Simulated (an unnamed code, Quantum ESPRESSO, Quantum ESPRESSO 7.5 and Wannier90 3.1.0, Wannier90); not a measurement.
# straight W chain, spacing 2.09 Å: Wannier functions and conductance

How many channels does the wire offer, and does a small Wannier basis get them right? The wire: straight W chain, spacing 2.09 Å.

Calculated with Quantum ESPRESSO 7.5 and Wannier90 3.1.0; plane-wave DFT, PBE, GBRV ultrasoft pseudopotentials (cross-check by the unnamed code with PAW datasets).

### Step 1. The starting structure

The cell holds 1 atom: 1 W. Cell: a = 8.000 Å, b = 8.000 Å, c = 2.093 Å, α = 90.0°, β = 90.0°, γ = 90.0°. Vacuum lies along a and b. The structure's axis is c.

### Step 2. Self-consistent run

The input, scf.in:

```
&control
  prefix = 'scf'
  outdir = './out'
  pseudo_dir = './pseudo'
  calculation = 'scf'
  tprnfor = .true.
/
&system
  ibrav = 0
  nat = 1
  ntyp = 1
  ecutwfc = 34
  ecutrho = 170
  occupations = 'smearing'
  smearing = 'mv'
  degauss = 0.005
/
&electrons
  conv_thr = 1e-07
  mixing_beta = 0.4
  electron_maxstep = 120
  mixing_mode = 'local-TF'
/
ATOMIC_SPECIES
  W   183.8400  w_pbe_v1.2.uspp.F.UPF
CELL_PARAMETERS angstrom
  8.00000000000000 0.00000000000000 0.00000000000000
  0.00000000000000 8.00000000000000 0.00000000000000
  0.00000000000000 0.00000000000000 2.09250000000000
ATOMIC_POSITIONS crystal
  W   0.000000000000 0.000000000000 0.000000000000
K_POINTS automatic
  1 1 36 0 0 0
```

The run is started by

```
> OMP_NUM_THREADS=1 mpirun -n 4 pw.x -nk 2 -in scf.in > scf.out
```

Log:

```text
Program PWSCF v.7.5 starts
[citation notice left out]

     Parallel version (MPI & OpenMP), running on       4 processor cores
     Number of MPI processes:                 4
     Threads/MPI process:                     1

     MPI processes distributed on     1 nodes
[...]
Current dimensions of program PWSCF are:
     Max number of different atomic species (ntypx) = 10
     Max number of k-points (npk) =  40000
     Max angular momentum in pseudopotentials (lmaxx) =  4
     Message from routine setup:
     using ibrav=0 with symmetry is DISCOURAGED, use correct ibrav instead

     K-points division:     npool     =       2
     R & G space division:  proc/nbgrp/npool/nimage =       2
     Subspace diagonalization in iterative solution of the eigenvalue problem:
     a serial algorithm will be used

     Parallelization info
     --------------------
     sticks:   dense  smooth     PW     G-vecs:    dense   smooth      PW
     Min        1546    1234    396                16934    12117    2208
     Max        1547    1235    397                16935    12118    2209
     Sum        3093    2469    793                33869    24235    4417

     Using Slab Decomposition

     bravais-lattice index     =            0
     lattice parameter (alat)  =      15.1178  a.u.
     unit-cell volume          =     903.7370 (a.u.)^3
     number of atoms/cell      =            1
     number of atomic types    =            1
     number of electrons       =        14.00
     number of Kohn-Sham states=           11
     kinetic-energy cutoff     =      34.0000  Ry
     charge density cutoff     =     170.0000  Ry
     scf convergence threshold =      1.0E-07
     mixing beta               =       0.4000
     number of iterations used =            8  local-TF  mixing
     Exchange-correlation= SLA  PW   PBE  PBE
                           (   1   4   3   4   0   0   0)

     celldm(1)=  15.117809  celldm(2)=   0.000000  celldm(3)=   0.000000
     celldm(4)=   0.000000  celldm(5)=   0.000000  celldm(6)=   0.000000

     crystal axes: (cart. coord. in units of alat)
               a(1) = (   1.000000   0.000000   0.000000 )
               a(2) = (   0.000000   1.000000   0.000000 )
               a(3) = (   0.000000   0.000000   0.261562 )

     reciprocal axes: (cart. coord. in units 2 pi/alat)
               b(1) = (  1.000000  0.000000  0.000000 )
               b(2) = (  0.000000  1.000000  0.000000 )
               b(3) = (  0.000000  0.000000  3.823178 )

     PseudoPot. # 1 for W  read from file:
     ./pseudo/w_pbe_v1.2.uspp.F.UPF
     Pseudo is Ultrasoft + core correction, Zval = 14.0
     Generated by new atomic code, or converted to UPF format
     Using radial grid of  923 points,  8 beta functions with:
                l(1) =   0
                l(2) =   0
                l(3) =   0
                l(4) =   1
                l(5) =   1
                l(6) =   2
                l(7) =   2
                l(8) =   3
     Q(r) pseudized with  6 coefficients,  rinner =    1.350   1.350   1.350
                                                       1.350   1.350   1.350
                                                       1.350

     atomic species   valence    mass     pseudopotential
     W                14.00   183.84000     W ( 1.00)

     16 Sym. Ops., with inversion, found

   Cartesian axes

     site n.     atom                  positions (alat units)
         1        W      tau(   1) = (   0.0000000   0.0000000   0.0000000  )

     number of k points=    19  Marzari-Vanderbilt smearing, width (Ry)=  0.0050
                       cart. coord. in units 2pi/alat
        k(    1) = (   0.0000000   0.0000000   0.0000000), wk =   0.0555556
        k(    2) = (   0.0000000   0.0000000   0.1061994), wk =   0.1111111
        k(    3) = (   0.0000000   0.0000000   0.2123988), wk =   0.1111111
        k(    4) = (   0.0000000   0.0000000   0.3185982), wk =   0.1111111
        k(    5) = (   0.0000000   0.0000000   0.4247976), wk =   0.1111111
        k(    6) = (   0.0000000   0.0000000   0.5309969), wk =   0.1111111
        k(    7) = (   0.0000000   0.0000000   0.6371963), wk =   0.1111111
        k(    8) = (   0.0000000   0.0000000   0.7433957), wk =   0.1111111
        k(    9) = (   0.0000000   0.0000000   0.8495951), wk =   0.1111111
        k(   10) = (   0.0000000   0.0000000   0.9557945), wk =   0.1111111
[...]
k(   19) = (   0.0000000   0.0000000  -1.9115890), wk =   0.0555556

     Dense  grid:    33869 G-vectors     FFT dimensions: (  64,  64,  18)

     Smooth grid:    24235 G-vectors     FFT dimensions: (  60,  60,  15)

     Estimated max dynamical RAM per process >      64.55 MB

     Estimated total dynamical RAM >     249.91 MB

     Check: negative core charge=   -0.000004

     Initial potential from superposition of free atoms

     starting charge      13.8997, renormalised to      14.0000

     negative rho (up, down):  6.579E-02 0.000E+00
     Starting wfcs are   13 randomized atomic wfcs

     total cpu time spent up to now is        0.4 secs

     per-process dynamical memory:    20.0 Mb

     Self-consistent Calculation

     iteration #  1     ecut=    34.00 Ry     beta= 0.40
     Davidson diagonalization with overlap
     ethr =  1.00E-02,  avg # of iterations =  2.3

     Threshold (ethr) on eigenvalues was too large:
     Diagonalizing with lowered threshold

     Davidson diagonalization with overlap
     ethr =  7.37E-04,  avg # of iterations =  1.0

     negative rho (up, down):  6.528E-02 0.000E+00

     total cpu time spent up to now is        1.1 secs

     total energy              =    -158.68950232 Ry
     estimated scf accuracy    <       0.11008614 Ry

     iteration #  2     ecut=    34.00 Ry     beta= 0.40
[...]
negative rho (up, down):  6.434E-02 0.000E+00

[...]
total energy              =    -158.65686671 Ry
     estimated scf accuracy    <       0.06347241 Ry

     iteration #  3     ecut=    34.00 Ry     beta= 0.40
[...]
negative rho (up, down):  6.460E-02 0.000E+00

[...]
total energy              =    -158.66358162 Ry
     estimated scf accuracy    <       0.00399549 Ry

     iteration #  4     ecut=    34.00 Ry     beta= 0.40
[...]
negative rho (up, down):  6.466E-02 0.000E+00

[...]
total energy              =    -158.66633150 Ry
     estimated scf accuracy    <       0.00428304 Ry

     iteration #  5     ecut=    34.00 Ry     beta= 0.40
[...]
negative rho (up, down):  6.467E-02 0.000E+00

[...]
total energy              =    -158.66486136 Ry
     estimated scf accuracy    <       0.00583912 Ry

     iteration #  6     ecut=    34.00 Ry     beta= 0.40
[...]
negative rho (up, down):  6.429E-02 0.000E+00

[...]
total energy              =    -158.66300836 Ry
     estimated scf accuracy    <       0.00323221 Ry

     iteration #  7     ecut=    34.00 Ry     beta= 0.40
[...]
negative rho (up, down):  6.449E-02 0.000E+00

[...]
total energy              =    -158.66549121 Ry
     estimated scf accuracy    <       0.00454604 Ry

     iteration #  8     ecut=    34.00 Ry     beta= 0.40
[...]
negative rho (up, down):  6.368E-02 0.000E+00

[...]
total energy              =    -158.66065704 Ry
     estimated scf accuracy    <       0.00765418 Ry

     iteration #  9     ecut=    34.00 Ry     beta= 0.40
[...]
negative rho (up, down):  6.359E-02 0.000E+00

[...]
total energy              =    -158.66503672 Ry
     estimated scf accuracy    <       0.00330284 Ry

     iteration # 10     ecut=    34.00 Ry     beta= 0.40
[...]
negative rho (up, down):  6.376E-02 0.000E+00

[...]
total energy              =    -158.66430742 Ry
     estimated scf accuracy    <       0.00306037 Ry

     iteration # 11     ecut=    34.00 Ry     beta= 0.40
[...]
negative rho (up, down):  6.380E-02 0.000E+00

[...]
total energy              =    -158.66368776 Ry
     estimated scf accuracy    <       0.00074763 Ry

     iteration # 12     ecut=    34.00 Ry     beta= 0.40
[...]
negative rho (up, down):  6.394E-02 0.000E+00

[...]
total energy              =    -158.66342109 Ry
     estimated scf accuracy    <       0.00077702 Ry

     iteration # 13     ecut=    34.00 Ry     beta= 0.40
[...]
negative rho (up, down):  6.392E-02 0.000E+00

[...]
total energy              =    -158.66348751 Ry
     estimated scf accuracy    <       0.00009413 Ry

     iteration # 14     ecut=    34.00 Ry     beta= 0.40
[...]
negative rho (up, down):  6.395E-02 0.000E+00

[...]
total energy              =    -158.66341270 Ry
     estimated scf accuracy    <       0.00019372 Ry

[...]
iteration # 17     ecut=    34.00 Ry     beta= 0.40
[...]
negative rho (up, down):  6.399E-02 0.000E+00

[...]
total energy              =    -158.66347583 Ry
     estimated scf accuracy    <       0.00008316 Ry

     iteration # 18     ecut=    34.00 Ry     beta= 0.40
[...]
negative rho (up, down):  6.399E-02 0.000E+00

[...]
total energy              =    -158.66345411 Ry
     estimated scf accuracy    <       0.00010183 Ry

     iteration # 19     ecut=    34.00 Ry     beta= 0.40
[...]
negative rho (up, down):  6.400E-02 0.000E+00

[...]
total energy              =    -158.66345542 Ry
     estimated scf accuracy    <       0.00000980 Ry

     iteration # 20     ecut=    34.00 Ry     beta= 0.40
[...]
negative rho (up, down):  6.400E-02 0.000E+00

[...]
total energy              =    -158.66346145 Ry
     estimated scf accuracy    <       0.00001419 Ry

     iteration # 21     ecut=    34.00 Ry     beta= 0.40
[...]
negative rho (up, down):  6.400E-02 0.000E+00

[...]
total energy              =    -158.66345787 Ry
     estimated scf accuracy    <       0.00001224 Ry

     iteration # 22     ecut=    34.00 Ry     beta= 0.40
[...]
negative rho (up, down):  6.399E-02 0.000E+00

[...]
total energy              =    -158.66345922 Ry
     estimated scf accuracy    <       0.00000032 Ry

     iteration # 23     ecut=    34.00 Ry     beta= 0.40
[...]
negative rho (up, down):  6.399E-02 0.000E+00

[...]
total energy              =    -158.66345910 Ry
     estimated scf accuracy    <       0.00000087 Ry

     iteration # 24     ecut=    34.00 Ry     beta= 0.40
[...]
negative rho (up, down):  6.399E-02 0.000E+00

[...]
End of self-consistent calculation

          k = 0.0000 0.0000 0.0000 (  3067 PWs)   bands (ev):

   -75.4320 -39.6224 -39.6224 -35.9079  -6.8910  -4.1603  -2.4601  -2.4469
     0.5669   0.5669   2.6119

          k = 0.0000 0.0000 0.1062 (  3039 PWs)   bands (ev):

   -75.4239 -39.6150 -39.6150 -35.9796  -6.7585  -4.1350  -2.4401  -2.4270
     0.5639   0.5639   2.6383

          k = 0.0000 0.0000 0.2124 (  3023 PWs)   bands (ev):

   -75.4002 -39.5934 -39.5934 -36.1915  -6.3676  -4.0592  -2.3805  -2.3674
     0.5482   0.5482   2.7173

          k = 0.0000 0.0000 0.3186 (  3011 PWs)   bands (ev):

   -75.3613 -39.5581 -39.5581 -36.5285  -5.7343  -3.9329  -2.2817  -2.2689
     0.4988   0.4988   2.8491

          k = 0.0000 0.0000 0.4248 (  3047 PWs)   bands (ev):

   -75.3085 -39.5103 -39.5103 -36.9702  -4.8837  -3.7559  -2.1451  -2.1328
     0.3769   0.3769   3.0337

          k = 0.0000 0.0000 0.5310 (  3039 PWs)   bands (ev):

   -75.2430 -39.4503 -39.4503 -37.4906  -3.8533  -3.5197  -1.9719  -1.9602
     0.1311   0.1311   3.2712

[...]
the Fermi energy is    -1.2889 ev

!    total energy              =    -158.66345920 Ry
     estimated scf accuracy    <       0.00000001 Ry
     smearing contrib. (-TS)   =      -0.00018392 Ry
     internal energy E=F+TS    =    -158.66327528 Ry

     The total energy is F=E-TS. E is the sum of the following terms:
     one-electron contribution =    -210.99851821 Ry
     hartree contribution      =     102.01839922 Ry
     xc contribution           =     -41.21887256 Ry
     ewald contribution        =      -8.46428373 Ry

     convergence has been achieved in  24 iterations

     negative rho (up, down):  6.399E-02 0.000E+00

     Forces acting on atoms (cartesian axes, Ry/au):

     atom    1 type  1   force =     0.00000000    0.00000000    0.00000000

     Total force =     0.000000     Total SCF correction =     0.000000

[...]
=------------------------------------------------------------------------------=
   JOB DONE.
=------------------------------------------------------------------------------=
```

It took 11 s on 4 MPI ranks of Arm Neoverse V2, shared host; peak memory 0.25 GiB.

Numbers from this step:

* free energy: -2158.7263 eV
* Fermi energy: -1.289 eV

The program's own clock; routines nest. Time by routine:

```
  routine  wall time (s)  calls
    PWSCF          10.24      1
electrons           9.73      1
  c_bands           4.33     25
  cegterg           3.95    250
     fftw           3.41  14984
    h_psi           3.39    683
 vloc_psi           3.09    683
 sum_band           2.37     25
  mix_rho           1.47     25
     newd           1.33     25
     ffts           0.74   2443
 init_run           0.31      1
 v_of_rho           0.26     25
   calbec           0.21    973
```

The run needed 24 iterations to bring the estimated error under 1e-07 Ry.

### Step 3. Full uniform mesh without symmetry

Wannier90 needs the states on a whole uniform mesh, listed point by point, without symmetry.

The input, nscf.in:

```
&control
  prefix = 'nscf'
  outdir = './out'
  pseudo_dir = './pseudo'
  calculation = 'nscf'
/
&system
  ibrav = 0
  nat = 1
  ntyp = 1
  ecutwfc = 34
  ecutrho = 170
  occupations = 'smearing'
  smearing = 'mv'
  degauss = 0.005
  nosym = .true.
  noinv = .true.
  nbnd = 36
/
&electrons
  conv_thr = 1e-08
  mixing_beta = 0.4
  electron_maxstep = 120
  mixing_mode = 'local-TF'
  diago_full_acc = .true.
/
ATOMIC_SPECIES
  W   183.8400  w_pbe_v1.2.uspp.F.UPF
CELL_PARAMETERS angstrom
  8.00000000000000 0.00000000000000 0.00000000000000
  0.00000000000000 8.00000000000000 0.00000000000000
  0.00000000000000 0.00000000000000 2.09250000000000
ATOMIC_POSITIONS crystal
  W   0.000000000000 0.000000000000 0.000000000000
K_POINTS crystal
18
  0.0000000000 0.0000000000 0.0000000000 0.0555555556
  0.0000000000 0.0000000000 0.0555555556 0.0555555556
  0.0000000000 0.0000000000 0.1111111111 0.0555555556
  0.0000000000 0.0000000000 0.1666666667 0.0555555556
  0.0000000000 0.0000000000 0.2222222222 0.0555555556
  0.0000000000 0.0000000000 0.2777777778 0.0555555556
  0.0000000000 0.0000000000 0.3333333333 0.0555555556
  0.0000000000 0.0000000000 0.3888888889 0.0555555556
  0.0000000000 0.0000000000 0.4444444444 0.0555555556
  0.0000000000 0.0000000000 0.5000000000 0.0555555556
  0.0000000000 0.0000000000 0.5555555556 0.0555555556
  0.0000000000 0.0000000000 0.6111111111 0.0555555556
  0.0000000000 0.0000000000 0.6666666667 0.0555555556
  0.0000000000 0.0000000000 0.7222222222 0.0555555556
  0.0000000000 0.0000000000 0.7777777778 0.0555555556
  0.0000000000 0.0000000000 0.8333333333 0.0555555556
  0.0000000000 0.0000000000 0.8888888889 0.0555555556
  0.0000000000 0.0000000000 0.9444444444 0.0555555556
```

The run is started by

```
> cp -r out/scf.save out/nscf.save
> cp out/scf.xml out/nscf.xml
> OMP_NUM_THREADS=1 mpirun -n 4 pw.x -nk 1 -in nscf.in > nscf.out
```

Log:

```text
[banner, memory and clock lines left out]
Program PWSCF v.7.5 starts
[citation notice left out]

[...]
bravais-lattice index     =            0
     lattice parameter (alat)  =      15.1178  a.u.
     unit-cell volume          =     903.7370 (a.u.)^3
     number of atoms/cell      =            1
     number of atomic types    =            1
     number of electrons       =        14.00
     number of Kohn-Sham states=           36
     kinetic-energy cutoff     =      34.0000  Ry
     charge density cutoff     =     170.0000  Ry
     Exchange-correlation= SLA  PW   PBE  PBE
                           (   1   4   3   4   0   0   0)

[...]
PseudoPot. # 1 for W  read from file:
     ./pseudo/w_pbe_v1.2.uspp.F.UPF
     Pseudo is Ultrasoft + core correction, Zval = 14.0
     Generated by new atomic code, or converted to UPF format
     Using radial grid of  923 points,  8 beta functions with:
                l(1) =   0
                l(2) =   0
                l(3) =   0
                l(4) =   1
                l(5) =   1
                l(6) =   2
                l(7) =   2
                l(8) =   3
     Q(r) pseudized with  6 coefficients,  rinner =    1.350   1.350   1.350
                                                       1.350   1.350   1.350
                                                       1.350

     atomic species   valence    mass     pseudopotential
     W                14.00   183.84000     W ( 1.00)

     No symmetry found

[...]
number of k points=    18  Marzari-Vanderbilt smearing, width (Ry)=  0.0050
[...]
Dense  grid:    33869 G-vectors     FFT dimensions: (  64,  64,  18)

     Smooth grid:    24235 G-vectors     FFT dimensions: (  60,  60,  15)

     Check: negative core charge=   -0.000004

     The potential is recalculated from file :
     ./out/nscf.save/charge-density

     negative rho (up, down):  6.399E-02 0.000E+00
     Starting wfcs are   13 randomized atomic wfcs +   23 random wfcs

     Band Structure Calculation
     Davidson diagonalization with overlap

     ethr =  7.14E-11,  avg # of iterations = 32.1
     Minimization algorithm failed to find Fermi energy: reverting to bisection
     Possible cause: smearing is larger than the electronic band-gap.

     End of band structure calculation

          k = 0.0000 0.0000 0.0000 (  3067 PWs)   bands (ev):

   -75.4320 -39.6225 -39.6225 -35.9076  -6.8905  -4.1603  -2.4601  -2.4470
     0.5669   0.5669   2.6110   3.8682   5.2802   5.2802   5.9336   5.9691
     6.8253   6.8253   8.7311   8.7311  10.2579  10.8340  11.1716  11.1716
    12.4024  12.7662  12.7662  13.0927  13.2915  13.4310  18.1334  18.1334
    19.2472  19.2840  19.2840  20.4419

          k = 0.0000 0.0000 0.2124 (  3023 PWs)   bands (ev):

   -75.4002 -39.5934 -39.5934 -36.1912  -6.3671  -4.0592  -2.3805  -2.3674
     0.5481   0.5481   2.7164   3.9695   5.2250   5.2250   6.0301   6.0747
     6.2962   6.2962   9.0620   9.0620  10.3623  10.9224  11.3708  11.3708
    12.5085  12.9021  12.9021  13.1964  13.3757  13.5289  18.2560  18.2560
    19.3528  19.6925  19.6925  20.5217

[...]
the Fermi energy is    -1.4137 ev
     (compare with:    -1.2889 eV, computed in scf)

[...]
```

The job ended after 7.3 s (4 MPI ranks; peak memory 0.2 GiB).

Read from the output:

| Property | Result |
| --- | --- |
| Fermi energy | -1.414 eV |

The program's own clock; routines nest. Time by routine:

```
     routine  wall time (s)  calls
       PWSCF           6.71      1
   electrons           6.44      1
     c_bands           6.44      1
     cegterg           6.18     38
       h_psi           3.76    633
    vloc_psi           3.49    633
        fftw            3.2  25344
     cdiaghg            0.8    595
h_psi:calbec           0.13    633
      calbec           0.13    633
    init_run           0.12      1
       s_psi           0.12    633
  add_vuspsi           0.12    633
      hinit0           0.05      1
```

### Step 4. Neighbour list from wannier90 -pp, with dis_win_max − E_F = 9.0

A first try, with customary settings: the .win file sets projections and windows, and states in the frozen window are kept exactly.

The input, wan_try.win:

```
num_wann = 9
num_bands = 36
num_iter = 200
num_print_cycles = 20
conv_tol = 1e-8
conv_window = 5
guiding_centres = true
dis_num_iter = 1500
dis_conv_tol = 1e-8
dis_win_min = -12.2889
dis_win_max = 7.7111
dis_froz_max = 0.2111
search_shells = 120
fermi_energy = -1.2889

transport = true
transport_mode = bulk
one_dim_axis = z
dist_cutoff = 18.73
dist_cutoff_mode = one_dim
tran_win_min = -4.0
tran_win_max = 2.0
tran_energy_step = 0.02

bands_plot = true
bands_num_points = 96
begin kpoint_path
G 0.0 0.0 0.0 Z 0.0 0.0 0.5
end kpoint_path

begin projections
W:s;p;d
end projections

begin unit_cell_cart
ang
  8.0000000000 0.0000000000 0.0000000000
  0.0000000000 8.0000000000 0.0000000000
  0.0000000000 0.0000000000 2.0925000000
end unit_cell_cart

begin atoms_frac
  W  0.0000000000 0.0000000000 0.0000000000
end atoms_frac

mp_grid = 1 1 18
begin kpoints
  0.0 0.0 0.0000000000
  0.0 0.0 0.0555555556
  0.0 0.0 0.1111111111
  0.0 0.0 0.1666666667
  0.0 0.0 0.2222222222
  0.0 0.0 0.2777777778
  0.0 0.0 0.3333333333
  0.0 0.0 0.3888888889
  0.0 0.0 0.4444444444
  0.0 0.0 0.5000000000
  0.0 0.0 0.5555555556
  0.0 0.0 0.6111111111
  0.0 0.0 0.6666666667
  0.0 0.0 0.7222222222
  0.0 0.0 0.7777777778
  0.0 0.0 0.8333333333
  0.0 0.0 0.8888888889
  0.0 0.0 0.9444444444
end kpoints
```

The run is started by

```
> OMP_NUM_THREADS=1 wannier90.x -pp wan_try > wan_try.pp.log
```

[end of part 1 of 6]

[Logs are printed without paths, hosts, clocks, repeated set-up lines and the standing remarks that a program may print on its own settings, such as how far it seeks lower states.]

[Hosts, paths, dates, database ids (printed as entryN), source tags and the programs' standing remarks are cut or masked in the printed files.]

[Maps of the electrostatic potential energy from the unnamed code leave out the sawtooth potential of an applied field or a dipole correction, so their vacuum need not be flat; planar profiles and work functions include it.]
